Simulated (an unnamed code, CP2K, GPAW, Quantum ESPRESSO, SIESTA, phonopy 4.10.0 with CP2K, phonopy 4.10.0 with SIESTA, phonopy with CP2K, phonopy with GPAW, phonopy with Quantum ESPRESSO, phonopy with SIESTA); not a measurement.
# AgGeCl3 (Pm-3m): zone-centre modes from displaced atoms, part 3 of 3

Aim: the zone-centre modes of AgGeCl3 (Pm-3m) from the forces on displaced atoms, in more than one program.

Quantum ESPRESSO 7.5; DFT LDA, scalar-relativistic, plane waves, JTH PAW pseudopotentials (first level; the others are named where they enter).

So far, highest optical zone-centre mode (no LO-TO term) (cm⁻¹): step 5 (from forces to phonons, Quantum ESPRESSO LDA (own cell)) 185; step 8 (from forces to phonons, GPAW LDA (own cell)) 192; step 12 (force constants by phonopy, CP2K LDA DZVP-MOLOPT-SR-GTH (own cell)) 175.

The structure was built from a prototype and need not be the compound's stable phase.

### 13. The two compared: Quantum ESPRESSO LDA JTH PAW 50 (own cell) and CP2K LDA DZVP-MOLOPT-SR-GTH 800 (own cell)

Numbers from this step:

```yaml
root_mean_square_difference: 12.62 cm⁻¹
largest_difference: 21.99 cm⁻¹
```

Optical modes, paired by symmetry label. Frequencies side by side, by row:

```
q (reciprocal lattice)  mode  Quantum ESPRESSO LDA JTH PAW 50 (own cell) (cm⁻¹)  CP2K LDA DZVP-MOLOPT-SR-GTH 800 (own cell) (cm⁻¹)
                 0 0 0     1                                             -80.15                                             -83.16
                 0 0 0     2                                             -80.15                                             -83.16
                 0 0 0     3                                             -80.15                                             -83.16
                 0 0 0     4                                             -37.85                                             -44.68
                 0 0 0     5                                             -37.85                                             -44.68
                 0 0 0     6                                             -37.85                                             -44.68
                 0 0 0    10                                              82.24                                              60.25
                 0 0 0    11                                              82.24                                              60.25
                 0 0 0    12                                              82.24                                              60.25
                 0 0 0    13                                              185.3                                              175.4
                 0 0 0    14                                              185.3                                              175.4
                 0 0 0    15                                              185.3                                              175.4
```

The largest difference on the solved modes is 22.0 cm⁻¹, 12 % of the first level's highest frequency, on a mode that goes from 82 to 60 cm⁻¹.

### 14. Forces on displaced atoms, SIESTA LDA TZP

Strictly confined atomic orbitals (TZP) keep the basis small; forces then carry an error of the basis and a ripple from the real-space grid.

This step: DFT LDA, numerical atomic orbitals (TZP), PseudoDojo norm-conserving pseudopotentials converted to PSML (SIESTA 5.4.2).

Input file forces.py:

```python
import os
import numpy as np
from ase.io import read, write
from ase.units import Rydberg
from ase.calculators.siesta import Siesta
from ase.calculators.siesta.parameters import Species
from glob import glob

def calculator(label):
    return Siesta(label='siesta', directory=label, command='mpirun -n 4 siesta < PREFIX.fdf > PREFIX.out', xc='PW92', basis_set='TZP',
                  energy_shift=0.02 * Rydberg, mesh_cutoff=800 * Rydberg, spin='non-polarized', pseudo_path=os.path.abspath('pseudo'), symlink_pseudos=True,
                  species=[Species(symbol=e, basis_set='TZP', pseudopotential=e + '.psml') for e in ['Ag', 'Ge', 'Cl']],
                  fdf_arguments={'kgrid.MonkhorstPack': ['8 0 0 0.0', '0 8 0 0.0', '0 0 8 0.0'], 'SCF.DM.Tolerance': 1e-6, 'MaxSCFIterations': 200, 'SCF.MustConverge': True,
                                 'ElectronicTemperature': '0.1 eV', 'SCF.Mixer.Weight': 0.2, 'SCF.Mixer.History': 8, 'Diag.ParallelOverK': True,
                                 'Grid.CellSampling': ['0.5 0.5 0.0', '0.5 0.0 0.5', '0.0 0.5 0.5']})

forces = []
for name in sorted(glob('POSCAR-*')):
    atoms = read(name, format='vasp')
    atoms.calc = calculator(name.replace('POSCAR', 'disp'))
    forces.append(atoms.get_forces())
    print(name, 'energy', round(atoms.get_potential_energy(), 6), 'eV  largest force', round(float(abs(forces[-1]).max()), 5), 'eV/A', flush=True)
np.save('forces.npy', np.array(forces))
```

Input file POSCAR:

```
Ag Ge Cl
 1.0000000000000000
     4.9074174000000008    0.0000000000000000    0.0000000000000000
     0.0000000000000000    4.9074174000000008    0.0000000000000000
     0.0000000000000000    0.0000000000000000    4.9074174000000008
 Ag  Ge  Cl 
   1   1   3
Direct
  0.0000000000000000  0.0000000000000000  0.0000000000000000
  0.5000000000000000  0.5000000000000000  0.5000000000000000
  0.5000000000000000  0.5000000000000000  0.0000000000000000
  0.5000000000000000  0.0000000000000000  0.5000000000000000
  0.0000000000000000  0.5000000000000000  0.5000000000000000
```

Input file displace.py:

```python
import phonopy
from phonopy.interface.calculator import read_crystal_structure, write_supercells_with_displacements

cell, info = read_crystal_structure('POSCAR', interface_mode='vasp')
ph = phonopy.Phonopy(cell, supercell_matrix=[1, 1, 1], primitive_matrix='P')
ph.generate_displacements(distance=0.01)
write_supercells_with_displacements('vasp', ph.supercell, ph.supercells_with_displacements)
ph.save('phonopy_disp.yaml')
print(len(ph.supercells_with_displacements), 'displaced supercells of', len(ph.supercell), 'atoms')
```

Launch:

```console
$ python displace.py
$ python forces.py
```

The program printed:

```text
POSCAR-001 energy -7977.331116 eV  largest force 0.0113 eV/A
POSCAR-002 energy -7977.330961 eV  largest force 0.02487 eV/A
POSCAR-003 energy -7977.330952 eV  largest force 0.03338 eV/A
```

Worked out from the results:

| Property | Result |
| --- | --- |
| net force left over, by displaced cell | 7.70e-4, 8.00e-5, 5.70e-4 eV/Å |

The largest force components lie between 0.011 and 0.033 eV/Å.

### 15. Force constants by phonopy, SIESTA LDA TZP

Input file phonons.py:

```python
import numpy as np
import phonopy

ph = phonopy.load('phonopy_disp.yaml', produce_fc=False, is_nac=False)
f = np.load('forces.npy')
ph.forces = f - f.mean(axis=1, keepdims=True)
ph.produce_force_constants()
ph.symmetrize_force_constants()
ph.run_qpoints([[0, 0, 0]])
print('THz', np.round(ph.qpoints.frequencies[0], 3))
ph.set_irreps([0, 0, 0], degeneracy_tolerance=0.05)
ph.show_irreps()
```

Launch:

```console
$ python phonons.py
```

The program printed:

```text
THz [-2.868 -2.868 -2.868 -2.607 -2.607 -2.607 -0.    -0.     0.     1.559
  1.559  1.559  6.316  6.316  6.316]

-------------------------------
  Irreducible representations
-------------------------------
q-point: [0. 0. 0.]
Point group: m-3m
Point group at q-point: m-3m

Original rotation matrices:

     1         2         3         4         5         6
 --------  --------  --------  --------  --------  --------
  1  0  0  -1  0  0   0 -1  0   0  1  0  -1  0  0   1  0  0
  0  1  0   0 -1  0   1  0  0  -1  0  0   0 -1  0   0  1  0
  0  0  1   0  0 -1   0  0  1   0  0 -1   0  0  1   0  0 -1

     7         8         9        10        11        12
 --------  --------  --------  --------  --------  --------
[...]
13        14        15        16        17        18
 --------  --------  --------  --------  --------  --------
[...]
37        38        39        40        41        42
[...]
43        44        45        46        47        48
[...]
Transformation matrix:

 1.000  0.000  0.000
 0.000  1.000  0.000
[...]
C2        sgd       C3        S6        C4        S4
[...]
C3        S6        C2        sgd       C3        S6
[...]
C4        S4        C3        S6        C4        S4
[...]
C3        S6        C2        sgd       C3        S6
 --------  --------  --------  --------  --------  --------
[...]
C2        sgd       C3        S6        C4        S4
 --------  --------  --------  --------  --------  --------
[...]
0  0 -1   0  0  1   0  0 -1   0  0  1   0  0 -1   0  0  1
  0 -1  0   0  1  0  -1  0  0   1  0  0   0  1  0   0 -1  0

Character table:

  1 (  -2.868): T1u
    ( 3,   0.0) ( 3, 180.0) ( 1,   0.0) ( 1, 180.0) ( 1, 180.0) ( 1,   0.0)
    ( 1,   0.0) ( 1, 180.0) ( 1, 180.0) ( 1,   0.0) ( 1, 180.0) ( 1,   0.0)
    ( 1, 180.0) ( 1,   0.0) ( 1, 180.0) ( 1,   0.0) ( 0,   0.0) ( 0,   0.0)
[...]
4 (  -2.607): T2u
[...]
7 (  -0.000): T1u
[...]
10 (   1.559): T1u
[...]
13 (   6.316): T1u
[...]
( 0,   0.0) ( 0,   0.0) ( 1, 180.0) ( 1,   0.0) ( 0,   0.0) ( 0,   0.0)
    ( 1, 180.0) ( 1,   0.0) ( 0,   0.0) ( 0,   0.0) ( 1,   0.0) ( 1, 180.0)
```

Numbers from this step:

- highest optical zone-centre mode (no LO-TO term): 210.7 cm⁻¹
- lowest optical zone-centre mode: -95.66 cm⁻¹

No LO-TO term; unit eigenvectors of the mass-weighted matrix. Modes at Γ, with each element's share of the kinetic energy (negative means imaginary):

```
mode  frequency (cm⁻¹)  symmetry  Ag %  Ge %  Cl %
   1             -95.7       T1u    39     1    60
   2             -95.7       T1u    39     1    60
   3             -95.7       T1u    39     1    60
   4             -87.0       T2u     0     0   100
   5             -87.0       T2u     0     0   100
   6             -87.0       T2u     0     0   100
   7               0.0       T1u    38    25    37
   8               0.0       T1u    38    25    37
   9               0.0       T1u    38    25    37
  10              52.0       T1u    23    62    15
  11              52.0       T1u    23    62    15
  12              52.0       T1u    23    62    15
  13             210.7       T1u     0    12    88
  14             210.7       T1u     0    12    88
  15             210.7       T1u     0    12    88
```

The highest optical mode goes from 185 cm⁻¹ in the first level to 211 cm⁻¹ in the same cell.

### 16. Side by side: Quantum ESPRESSO LDA JTH PAW 50 (own cell) and SIESTA LDA TZP

Numbers from this step:

| Item | Value |
| --- | --- |
| root-mean-square difference | 32.45 cm⁻¹ |
| largest difference | 49.12 cm⁻¹ |

Optical modes, paired by symmetry label. Frequencies side by side, by row:

```
q (reciprocal lattice)  mode  Quantum ESPRESSO LDA JTH PAW 50 (own cell) (cm⁻¹)  SIESTA LDA TZP (cm⁻¹)
                 0 0 0     1                                             -80.15                 -95.66
                 0 0 0     2                                             -80.15                 -95.66
                 0 0 0     3                                             -80.15                 -95.66
                 0 0 0     4                                             -37.85                 -86.97
                 0 0 0     5                                             -37.85                 -86.97
                 0 0 0     6                                             -37.85                 -86.97
                 0 0 0    10                                              82.24                  52.02
                 0 0 0    11                                              82.24                  52.02
                 0 0 0    12                                              82.24                  52.02
                 0 0 0    13                                              185.3                  210.7
                 0 0 0    14                                              185.3                  210.7
                 0 0 0    15                                              185.3                  210.7
```

The largest difference on the solved modes is 49.1 cm⁻¹, 27 % of the first level's highest frequency, on a mode that goes from 38i to 87i cm⁻¹.

### 17. All levels side by side

Results are set side by side.

Optical modes at the zone centre, no LO-TO term. Levels:

```
                                     level  volume (Å³/atom)  highest (cm⁻¹)  median (cm⁻¹)  lowest optical (cm⁻¹)  imaginary modes
Quantum ESPRESSO LDA JTH PAW 50 (own cell)             23.64           185.3           22.2                  -80.2                6
                   GPAW LDA 500 (own cell)             23.54             192           25.5                  -79.6                6
CP2K LDA DZVP-MOLOPT-SR-GTH 800 (own cell)             23.65           175.4            7.8                  -83.2                6
                            SIESTA LDA TZP             23.64           210.7          -17.5                  -95.7                6
```

The highest mode spans 175.4 to 210.7 cm⁻¹ over the rows.

### 18. Outcome

| Quantity | Value |
| --- | --- |
| space group after relaxation | Pm-3m |
| highest and lowest optical mode, Quantum ESPRESSO LDA JTH PAW 50 (own cell) | 185 and -80 cm⁻¹ |
| highest and lowest optical mode, GPAW LDA 500 (own cell) | 192 and -80 cm⁻¹ |
| highest and lowest optical mode, CP2K LDA DZVP-MOLOPT-SR-GTH 800 (own cell) | 175 and -83 cm⁻¹ |
| highest and lowest optical mode, SIESTA LDA TZP | 211 and -96 cm⁻¹ |
| highest optical zone-centre mode (no LO-TO term) (first level) | 185.3 cm⁻¹ |

In words: With Quantum ESPRESSO LDA the optical modes of AgGeCl3 at the zone centre run from 80i to 185 cm⁻¹, so the structure is a saddle point at this level. In the first level's cell, SIESTA LDA TZP misses Quantum ESPRESSO LDA JTH PAW 50 by 18 % of its highest frequency (root mean square). Each in its own relaxed cell, GPAW LDA 500 misses Quantum ESPRESSO LDA JTH PAW 50 by 2.2 %, and CP2K LDA DZVP-MOLOPT-SR-GTH 800, the farthest, misses it by 6.8 % of its highest frequency (root mean square). Of the further levels GPAW LDA 500 (own cell) and CP2K LDA DZVP-MOLOPT-SR-GTH 800 (own cell) stand closest, 8.7 % apart by the same measure. Imaginary modes count as negative numbers here; near zero a small change of the force constants moves a frequency far, so these shares overstate differences in soft modes and another measure could rank the levels otherwise. Every level has imaginary modes at the zone centre, so this structure is a saddle point. These are harmonic frequencies at zero temperature: anharmonic shifts and linewidths and thermal expansion are left out. In a metal the frequencies hang on the k mesh and the smearing, most of all near Kohn anomalies. The unnamed code's run uses PAW files made for PBE under another functional. The structure is a hypothetical one, built on a prototype. The electrons are smeared by 0.0999611 and 0.1 eV in the forces, which acts like an electron temperature; in a metal or semimetal, modes can move by several per cent with it and with the k mesh.

[Host names and launcher messages were left out of these logs when they were recorded.]

[Logs are printed without paths, hosts, clocks, repeated set-up lines and the standing remarks that a program may print on its own settings, such as how far it seeks lower states.]

[Hosts, paths, dates, database ids (printed as entryN), source tags and the programs' standing remarks are cut or masked in the printed files.]
